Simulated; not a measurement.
## 2H-NbOSe monolayer: dipole of the cell against applied field, fitted and tested on a withheld row

System: 2H-NbOSe monolayer, 1 Se, 1 Nb and 1 O in the cell. Cell as run: a = 3.197, b = 3.197, c = 20.834 Å, angles 90.0, 90.0, 120.0°, 3 atoms. From the study “2H-NbOSe monolayer in a perpendicular field”.

Method: plane-wave DFT, PBE-D3(BJ), built-in PAW; response to a field along the normal, atoms held. The program's warnings: xc potential rough in thin density. There is no gap over 0.03 eV, with or without the field. For an open d or f shell that can be the fault of a semilocal functional without a Hubbard term. Spin-orbit coupling is left out.

The table, with one value held back:

| applied field (V/Å) | dipole of the cell (e·Å) |
| --- | --- |
| -0.3 | -0.0876 |
| -0.1 | -0.0437 |
| 0 | -0.0216 |
| 0.1 | ? |
| 0.5 | 0.0889 |

**Question.** Fit the rows given and predict the dipole of the cell at applied field = 0.1 V/Å.

**Law.** In a weak field the induced dipole is proportional to the field, so the points should lie on a straight line whose intercept is the permanent dipole. In symbols, p = c0 + c1 F, with dipole of the cell in e·Å.

**Fit.** Least squares on 4 rows: the means are 0.025 for F and -0.016 for the value; the sums about the means are Sxx = 0.3475 and Sxy = 0.0767. So c1 = Sxy/Sxx = 0.220719 and c0 = -0.016 − c1 × 0.025 = -0.021518.

| applied field (V/Å) | computed | fit | computed − fit |
| --- | --- | --- | --- |
| -0.3 | -0.0876 | -0.08773 | 0.00013 |
| -0.1 | -0.0437 | -0.04359 | -0.00011 |
| 0 | -0.0216 | -0.02152 | -0.00008 |
| 0.5 | 0.0889 | 0.08884 | 0.00006 |

The slope, 0.221 e Å²/V, is the response of the cell; times 14.40 eV Å it is a polarisability volume α of 3.18 Å³. Over the cell's area of 8.853 Å², 4πα/A = 4.51 Å, which in a slab model is d (1 − 1/ε).

**Prediction.** At applied field = 0.1 V/Å the law predicts 0.00055 e·Å. The computed value is 0.0004 e·Å, 0.00015 below the prediction. The row lies between fitted rows, so this is an interpolation. The miss is 1.5 times the rms residual of the fit, 0.00010.

Wall times in the study that this comes from, which may hold more runs than are used here (PBE-D3(BJ), spin-polarised, NbSeO, 3 atoms, k-mesh 18×18×1, cutoff 420 eV), all on 2 threads of Arm Neoverse V1, shared host:

| run | runs | wall time |
| --- | --- | --- |
| SCF, bands and DOS | 2 | 40 s each |
| SCF and bands | 3 | 28 to 29 s each |

[Hosts, paths, dates, database ids (printed as entryN), source tags and the programs' standing remarks are cut or masked in the printed files.]

[Maps of the electrostatic potential energy from the program leave out the sawtooth potential of an applied field or a dipole correction, so their vacuum need not be flat; planar profiles and work functions include it.]
